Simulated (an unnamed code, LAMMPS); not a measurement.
# A ladder of settings on glassy 60SiO2-7Al2O3-17Li2O-17SrO (mol %) (89 atoms), part 2 of 3

Aim: see how far forces, energy, pressure and gap of glassy 60SiO2-7Al2O3-17Li2O-17SrO (mol %) (89 atoms) move when the settings change, and what each change costs. A setting counts as converged where the r.m.s. difference of forces stays under 1 % of the r.m.s. force.

unnamed code; Kohn-Sham DFT, PBE, PAW (set soft_2), plane waves.

The cell: 18 Si, 4 Al, 10 Li, 5 Sr and 52 O. The quench rate of 50 K/ps is orders of magnitude faster than experiment. The starting topology of bonds comes from the classical model. Only the Γ point is sampled, in a cell whose shortest periodic width is 10 Å.

So far. Step 3 (Plane-wave single point): The r.m.s. force component of 1.3 eV/Å and the pressure of 5.2 GPa set the scale for the differences below.

**4. Functional PBE0**

PBE0 mixes in a quarter of exact exchange at all ranges.

This step: Kohn-Sham DFT, PBE0, PAW (set soft_2), plane waves (unnamed code).

input.yaml

```yaml
crystal:
  lattice:
    - [10.39961, 0.0, 0.0]
    - [0.0, 10.39961, 0.0]
    - [0.0, 0.0, 10.39961]
  atoms:
    [... the 89 atom lines of step 3 ...]
kpoints:
  mp_grid: { grid: [1, 1, 1] }
hamiltonian:
  xc: pbe0
scf:
  occupations: { method: fixed }
output:
  forces: true
  stress: true
  populations: intrinsic
  dos:
    method: { smearing: { sigma: 0.08 } }
    de: 0.1
    projected: { site_lists: { Al: [Al], Li: [Li], O: [O], Si: [Si], Sr: [Sr] } }
  eigenvalues: true
```

The run is started by

```sh
$ dft run input.yaml --threads 4 --pin off --max-ram 8192MiB --backend cpu --events-out ev --progress --plain --runs-dir out
```

Numbers of over 12 decimals in the logs are rounded to 6 here.

Output:

```text
Warning: output.stress: scf.convergence.dr2_threshold = 1e-7 eV (the SCF's general default) is looser than the 1.6e-9 eV advised for a printed stress (1e-10 eV for each atom of the cell: 89, of which 16 are counted). What an SCF threshold leaves in a stress goes as its square root, and in the free energy as the threshold itself, and one threshold admits the most on a small cell: [...]
Warning: output.stress: scf.exx.energy_threshold = 1e-6 eV is looser than the 1.6e-7 eV advised for a stress under a hybrid functional (1e-8 eV for each atom of the cell: 89, of which 16 are counted). Every SCF of the exchange loop can meet its threshold on dr2 while the loop round them stops early: [...]
[...]
davidson cushion auto → on  (no smearing: the cushion is to keep the highest requested band from converging to the state above it; pin scf.eigensolver.cushion to override)
Crystal: 89 atoms, lattice volume = 1124.737 Å³
Basis set: ecut = 420 eV, 21975 PW (Γ), exchange–correlation on 144×144×144 points (8 copies of the dense FFT grid, shifted against one another)
Bands: 327, of which v1, the nominal top of the filled ones, is band 238 counted from 1 (237 counted from 0)
Symmetry: 1 space group operations
[...]
k-points: 1
[...]
SCF iter   1: F=—  HF=-62970.998276 eV  |F-HF|=—  |Δ(HF+E_count)|=         —  Δρ=2.23e-3  dr2=6.95e-2  ethr=1.77e-3  ⟨swp⟩=10.0  Hψ=1977  notcnv=0
[...]
iter 5 solved again at ethr=1.70e-8 eV; its pass at ethr=4.45e-7 eV (dr2=8.10e-5 eV) is discarded
SCF iter   5: F=-62971.025519 eV  HF=-62971.025418 eV  |F-HF|=1.01e-4  |Δ(HF+E_count)|=   1.74e-4  Δρ=1.21e-4  dr2=8.29e-5  ethr=1.70e-8  ⟨swp⟩=3.0  Hψ=1578  notcnv=0
SCF 1 stopped early in 5 iterations: F = -62971.025519 eV  dr2 = 8.29e-5
[...]
Frozen-core exchange: fock
SCF iter   1: F=—  HF=-62998.183804 eV  |F-HF|=—  |Δ(HF+E_count)|=         —  Δρ=6.46e-3  dr2=4.67e-1  ethr=1.74e-7  ⟨swp⟩=11.0  Hψ=2136  notcnv=0
[...]
SCF iter   6: F=—  HF=-62998.212611 eV  |F-HF|=—  |Δ(HF+E_count)|=   7.41e-4  Δρ=2.98e-4  dr2=1.09e-3  ethr=1.74e-7  ⟨swp⟩=5.0  Hψ=1011  notcnv=0
SCF iter   7: F=-62998.212340 eV  HF=-62998.212358 eV  |F-HF|=1.83e-5  |Δ(HF+E_count)|=   2.52e-4  Δρ=5.08e-5  dr2=3.29e-5  ethr=1.74e-7  ⟨swp⟩=4.0  Hψ=776  notcnv=0
SCF 2 stopped early in 7 iterations: F = -62998.212340 eV  dr2 = 3.29e-5
  Residual-converged pass: ⟨swp⟩=5.0  Hψ=1034  notcnv=0  max |occ|·‖R‖ = 4.1e-6 eV (tolerance 6.7e-6 eV)  dr2=3.26e-5  dr2_onsite=1.62e-6  max |Δocc| = 0.0e0
[...]
hybrid outer 1: dexx = +2.128e-1 eV, tail = 2.31e-4 eV
Frozen-core exchange: fock
SCF iter   1: F=—  HF=-62998.211112 eV  |F-HF|=—  |Δ(HF+E_count)|=         —  Δρ=3.80e-5  dr2=1.40e-5  ethr=2.42e-7  ⟨swp⟩=7.0  Hψ=837  notcnv=0
[...]
SCF iter   5: F=—  HF=-62998.211116 eV  |F-HF|=—  |Δ(HF+E_count)|=   9.51e-8  Δρ=1.74e-6  dr2=3.03e-8  ethr=4.05e-12 (applied; sched 3.79e-12)  ⟨swp⟩=12.0  Hψ=1216  notcnv=0  defer=2
SCF iter   6: F=-62998.211116 eV  HF=-62998.211116 eV  |F-HF|=7.13e-10  |Δ(HF+E_count)|=   6.78e-9  Δρ=3.34e-7  dr2=1.22e-9  ethr=3.90e-12 (applied; sched 3.79e-12)  ⟨swp⟩=4.0  Hψ=838  notcnv=0
SCF 3 converged in 6 iterations: F = -62998.211116 eV  dr2 = 1.22e-9
[...]
hybrid outer 2: dexx = +4.921e-6 eV, tail = 3.97e-8 eV, Δε = 1.33e-3 eV (about 1.86e-5 eV left of the loop's levels), ΔF = 3.61e-3 eV/Å (tail 2.37e-4)
hybrid SCF converged: 2 outer / 13 inner (+5 warm-up), last move |dexx| = 4.92e-6 eV, tail = 3.97e-8 eV
Stability not checked: this state was not tested for a lower state beside it, because the functional holds exact exchange (a hybrid, or Hartree-Fock), whose exchange loop this test does not read (fock_operator; see scf.lower_state_search)
Free energy (F): -62998.211116 eV
Frozen-core exchange: fock
[...]
Internal energy: -62998.211116 eV  (E = F + TS)
E sigma→0 (E₀):  -62998.211116 eV
Fermi energy:    3.434189 eV
[...]
Σ components = -62998.211116   (vs F -62998.211116, Δ=0.00e0)
--- Forces (eV/Å), atoms counted from 1 ---
  atom   1  Si     1.11183247    -1.23253853    -1.62579252
  atom   2  Si     1.29449244    -0.61023459     2.09700137
  atom   3  Si     1.24426594    -0.52489877    -0.20771227
  atom   4  Si    -0.46266137    -2.10402798     1.08595422
[...]
atom  89  O     -0.33208097    -0.64310619     0.28132426
  max |Σ_I F_I| component: 9.24e-5 eV/Å
--- Stress (GPa, compression-positive) ---
        1.762404      -1.849835       0.900001
       -1.849828      -1.969705      -3.236798
        0.900010      -3.236809       2.312651
  P = ⅓ Tr σ = 0.7018 GPa (7.018 kbar)
--- Band table (eV) ---
[...]
--- intrinsic populations: 89 sites ---
  site symbol       q [e]
     0     Si      2.2154
     1     Si      2.2284
     2     Si      2.1924
[...]
88      O      7.0471
  spilling = 0.000000 (of n_electrons = 476.000000)
```

Elapsed: 6.7 min, on 4 threads of Arm Neoverse N1, shared host; peak memory 3.4 GiB; 25 min of CPU time.

The program notes that the exchange threshold is loose for the stress and the SCF threshold is loose for the stress.

Forces differ from the reference by 171 meV/Å r.m.s., 13 % of their size; the pressure by -4.5 GPa and the gap by +2.3 eV. It took 6.7 min and 18 cycles; the reference's time can't be set against it, since the two runs asked for unlike analyses.

**5. Dispersion D3(BJ)**

Semilocal functionals miss long-range dispersion, so a term for it is added. Such a term doesn't depend on the density, so the levels stay.

This step: Kohn-Sham DFT, PBE+D3(BJ), PAW (set soft_2), plane waves (unnamed code).

input.yaml, the sections that differ from step 4:

```yaml
hamiltonian:
  xc: pbe
  dispersion: d3bj
output:
  forces: true
  stress: true
  populations: true
  dos:
    method: { smearing: { sigma: 0.1 } }
    de: 0.1
    projected: { site_lists: { Al: [Al], Li: [Li], O: [O], Si: [Si], Sr: [Sr] } }
  eigenvalues: true
# crystal, kpoints, scf: as in step 4
```

Output:

```text
[...]
Crystal: 89 atoms, lattice volume = 1124.737 Å³
Basis set: ecut = 420 eV, 21975 PW (Γ), exchange–correlation on 144×144×144 points (8 copies of the dense FFT grid, shifted against one another)
Bands: 327, of which v1, the nominal top of the filled ones, is band 238 counted from 1 (237 counted from 0)
Symmetry: 1 space group operations
[...]
k-points: 1
[...]
SCF iter   1: F=—  HF=-62985.897017 eV  |F-HF|=—  |Δ(HF+E_count)|=         —  Δρ=2.17e-3  dr2=6.79e-2  ethr=1.77e-3  ⟨swp⟩=5.0  Hψ=1269  notcnv=0  defer=86
[...]
SCF iter   9: F=—  HF=-62985.906951 eV  |F-HF|=—  |Δ(HF+E_count)|=   6.00e-7  Δρ=3.60e-6  dr2=1.34e-7  ethr=2.10e-11  ⟨swp⟩=19.0  Hψ=2377  notcnv=0
SCF iter  10: F=-62985.906951 eV  HF=-62985.906951 eV  |F-HF|=1.38e-8  |Δ(HF+E_count)|=   3.02e-8  Δρ=1.19e-6  dr2=1.76e-8  ethr=2.10e-11  ⟨swp⟩=5.0  Hψ=1098  notcnv=0
SCF 1 converged in 10 iterations: F = -62985.906951 eV  dr2 = 1.76e-8
[...]
SCF converged after 10 iterations
Free energy (F): -62985.906951 eV
[...]
Internal energy: -62985.906951 eV  (E = F + TS)
E sigma→0 (E₀):  -62985.906951 eV
Fermi energy:    5.042726 eV
[...]
Σ components = -62985.906951   (vs F -62985.906951, Δ=0.00e0)
--- Forces (eV/Å), atoms counted from 1 ---
  atom   1  Si     1.02429344    -1.16857518    -1.65223940
  atom   2  Si     1.30507935    -0.71051882     2.25350670
  atom   3  Si     1.18332356    -0.53027730    -0.18159762
  atom   4  Si    -0.25850575    -1.95424200     1.15081717
[...]
atom  89  O     -0.10616587    -0.74955728     0.12030883
  max |Σ_I F_I| component: 8.33e-5 eV/Å
--- Stress (GPa, compression-positive) ---
        3.956156      -1.629520       0.840986
       -1.629515       0.404052      -2.974769
        0.840992      -2.974776       4.563594
  P = ⅓ Tr σ = 2.9746 GPa (29.746 kbar)
--- Band table (eV) ---
[...]
--- Löwdin populations: 89 sites ---
  site symbol       q [e]
     0     Si      2.2651
     1     Si      2.2687
     2     Si      2.2408
[...]
88      O      6.9361
  spilling = 0.012916 (of n_electrons = 476.000000)
```

It took 29 s on 4 threads; peak memory 1.4 GiB; 1.8 min of CPU time.

Forces differ from the reference by 8.4 meV/Å r.m.s., 0.65 % of their size; the pressure by -2.2 GPa.

**6. Norm-conserving potentials (1240 eV)**

The potentials are swapped, which tests an error that a higher cutoff doesn't remove. Both sets freeze the same number of core electrons. Besides, the cutoff goes from 420 to 1240 eV.

This step: Kohn-Sham DFT, PBE, norm-conserving pseudopotentials, plane waves (unnamed code).

Changes to input.yaml since step 5:

```diff
@@ -11,3 +11,3 @@
   xc: pbe
-  dispersion: d3bj
+  pseudopotentials: { kind: nc }
 scf:
@@ -19,3 +19,3 @@
   dos:
-    method: { smearing: { sigma: 0.1 } }
+    method: { smearing: { sigma: 0.08 } }
     de: 0.1
```

Output:

```text
[...]
Crystal: 89 atoms, lattice volume = 1124.737 Å³
Basis set: ecut = 1240 eV, 111539 PW (Γ), exchange–correlation on 240×240×240 points (8 copies of the dense FFT grid, shifted against one another)
Bands: 327, of which v1, the nominal top of the filled ones, is band 238 counted from 1 (237 counted from 0)
Symmetry: 1 space group operations
[...]
k-points: 1
[...]
SCF iter   1: F=—  HF=-33661.632313 eV  |F-HF|=—  |Δ(HF+E_count)|=         —  Δρ=1.06e-1  dr2=1.53e2  ethr=3.10e-3  ⟨swp⟩=7.0  Hψ=1319  notcnv=0  defer=87
[...]
SCF iter  12: F=—  HF=-33609.701848 eV  |F-HF|=—  |Δ(HF+E_count)|=   2.09e-6  Δρ=9.51e-6  dr2=8.47e-7  ethr=9.41e-10  ⟨swp⟩=3.0  Hψ=621  notcnv=0  defer=87
SCF iter  13: F=-33609.701849 eV  HF=-33609.701848 eV  |F-HF|=7.57e-8  |Δ(HF+E_count)|=   3.73e-7  Δρ=2.92e-6  dr2=9.28e-8  ethr=2.10e-11  ⟨swp⟩=22.0  Hψ=2940  notcnv=0
SCF 1 converged in 13 iterations: F = -33609.701849 eV  dr2 = 9.28e-8
SCF converged after 13 iterations
Free energy (F): -33609.701849 eV
[...]
Internal energy: -33609.701849 eV  (E = F + TS)
E sigma→0 (E₀):  -33609.701849 eV
Fermi energy:    5.029257 eV
[...]
Σ components = -33609.701849   (vs F -33609.701849, Δ=0.00e0)
--- Forces (eV/Å), atoms counted from 1 ---
  atom   1  Si     1.02114660    -1.16973814    -1.67085089
  atom   2  Si     1.30510649    -0.68431580     2.21781215
  atom   3  Si     1.17944910    -0.53151674    -0.16205099
  atom   4  Si    -0.19016997    -1.95805039     1.15340540
[...]
atom  89  O     -0.11802279    -0.77136827     0.11505150
  max |Σ_I F_I| component: 1.40e-4 eV/Å
--- Stress (GPa, compression-positive) ---
        6.191640      -1.635586       0.860196
       -1.635586       2.621840      -2.981270
        0.860196      -2.981270       6.832592
  P = ⅓ Tr σ = 5.2154 GPa (52.154 kbar)
--- Band table (eV) ---
[...]
--- Löwdin populations: 89 sites ---
  site symbol       q [e]
     0     Si      2.2189
     1     Si      2.2230
     2     Si      2.1955
[...]
88      O      6.9217
  spilling = 0.012410 (of n_electrons = 476.000000)
```

Run time: 2 min. Hardware: 4 threads; peak memory 4.7 GiB; 7.8 min of CPU time.

Forces differ from the reference by 14 meV/Å r.m.s., 1.1 % of their size; the pressure by +0.026 GPa. It took 2 min and 13 cycles; the reference's time can't be set against it, since the two runs asked for unlike analyses.

**7. Cutoff 250 eV**

A lower cutoff means fewer plane waves; the question is what that does to the forces. It goes from 420 to 250 eV.

This step: Kohn-Sham DFT, PBE, PAW (set soft_2), plane waves (unnamed code).

input.yaml, the sections that differ from step 6:

```yaml
hamiltonian:
  xc: pbe
output:
  forces: true
  stress: true
  populations: true
  dos:
    method: { smearing: { sigma: 0.15 } }
    de: 0.1
    projected: { site_lists: { Al: [Al], Li: [Li], O: [O], Si: [Si], Sr: [Sr] } }
  eigenvalues: true
basis:
  ecutwfc: "250 eV"
# crystal, kpoints, scf: as in step 6
```

Output:

```text
Warning: basis.ecutwfc = 250 eV is below the records' recommended 420 eV, and the density's cutoff is lower with it unless basis.ecutrho_ratio is high enough to keep the records' density cutoff: compare with a run at a higher cutoff
[...]
Crystal: 89 atoms, lattice volume = 1124.737 Å³
Basis set: ecut = 250 eV, 10059 PW (Γ), exchange–correlation on 108×108×108 points (8 copies of the dense FFT grid, shifted against one another)
Bands: 327, of which v1, the nominal top of the filled ones, is band 238 counted from 1 (237 counted from 0)
Symmetry: 1 space group operations
[...]
k-points: 1
[...]
SCF iter   1: F=—  HF=-62873.193734 eV  |F-HF|=—  |Δ(HF+E_count)|=         —  Δρ=5.14e-2  dr2=9.46e0  ethr=1.77e-3  ⟨swp⟩=5.0  Hψ=1178  notcnv=0  defer=87
[...]
SCF iter  11: F=-62871.171117 eV  HF=-62871.171117 eV  |F-HF|=9.39e-9  |Δ(HF+E_count)|=   4.42e-8  Δρ=1.67e-6  dr2=2.57e-8  ethr=2.10e-11  ⟨swp⟩=4.0  Hψ=961  notcnv=0
SCF 1 converged in 11 iterations: F = -62871.171117 eV  dr2 = 2.57e-8
[...]
SCF converged after 11 iterations
Free energy (F): -62871.171117 eV
[...]
Internal energy: -62871.171117 eV  (E = F + TS)
E sigma→0 (E₀):  -62871.171117 eV
Fermi energy:    5.067541 eV
[...]
--- Forces (eV/Å), atoms counted from 1 ---
  atom   1  Si     0.92927706    -1.17451237    -1.53062286
  atom   2  Si     1.07416851    -0.68496681     2.03461570
  atom   3  Si     1.16679735    -0.55701728    -0.16982708
  atom   4  Si    -0.33495889    -1.87649848     0.98208346
  atom   5  Si    -0.58233199    -0.65214705    -0.41100384
  atom   6  Si    -1.31135327     1.58497010    -2.88629500
  atom   7  Si    -0.62944655    -0.51736419     2.99646325
  atom   8  Si    -1.41311312    -1.69371788     0.39725466
  atom   9  Si     0.53197907     3.01309778     2.74449456
  atom  10  Si     2.72751251     0.51917865    -1.20544656
  atom  11  Si    -2.18193187    -0.00701563    -0.96992085
  atom  12  Si    -1.14495745     0.65142014     0.48392638
  atom  13  Si     1.56511211     1.18146829    -1.57299219
  atom  14  Si     1.44727651     0.43300548     3.30931041
[...]
atom  88  O     -0.47131235    -2.04272695    -0.09259705
  atom  89  O      0.05090744    -0.98803397    -0.09555146
  max |Σ_I F_I| component: 2.99e-3 eV/Å
--- Stress (GPa, compression-positive) ---
        8.134321      -1.645755       0.794045
       -1.645750       4.745509      -2.965309
        0.794051      -2.965318       8.842201
  P = ⅓ Tr σ = 7.2407 GPa (72.407 kbar)
--- Band table (eV) ---
[...]
--- Löwdin populations: 89 sites ---
  site symbol       q [e]
     0     Si      2.2288
     1     Si      2.2324
     2     Si      2.2061
[...]
88      O      6.9688
  spilling = 0.011365 (of n_electrons = 476.000000)
```

It took 15 s on 4 threads; peak memory 0.82 GiB.

The program notes that the cutoff lies under the one recommended for these potentials.

Forces differ from the reference by 146 meV/Å r.m.s., 11 % of their size, far over a tolerance of 1 %; the energy by +1122 meV/atom, the pressure by +2.1 GPa and the gap by -0.10 eV. The setting is coarser than the default on purpose.

**8. The ladder side by side**

Each row is set against the plane-wave reference (Kohn-Sham DFT, PBE, PAW (set soft_2), plane waves; r.m.s. force component 1.28 eV/Å). Energies are set beside the reference only for runs with its functional, potentials and electron count. The program adds a Pulay correction for the finite basis to its stress, so pressure follows the cutoff otherwise than in a code without one. Times are for 4 threads of Arm Neoverse N1, shared host. The reference's time includes grids, which some other runs skip.

| run | Δ force, r.m.s. (meV/Å) | share of r.m.s. force (%) | Δ energy (meV/atom) | Δ pressure (GPa) | Δ gap (eV) | cycles | time | host memory (GiB) |
| --- | --- | --- | --- | --- | --- | --- | --- | --- |
| reference | - | - | - | - | - | 10 | 33 s | 1.4 |
| functional PBE0 | 171 | 13.4 | - | -4.49 | 2.29 | 18 | 6.7 min | 3.4 |
| dispersion D3(BJ) | 8.37 | 0.654 | - | -2.21 | 0 | 10 | 29 s | 1.4 |
| norm-conserving potentials (1240 eV) | 13.6 | 1.07 | - | 0.0263 | 0.0033 | 13 | 2 min | 4.7 |
| cutoff 250 eV | 146 | 11.4 | 1122 | 2.05 | -0.103 | 11 | 15 s | 0.82 |

(Part 2 of 3 ends here.)

[Logs are printed without paths, hosts, clocks, repeated set-up lines and the standing remarks that a program may print on its own settings, such as how far it seeks lower states.]

[Hosts, paths, dates, database ids (printed as entryN), source tags and the programs' standing remarks are cut or masked in the printed files.]
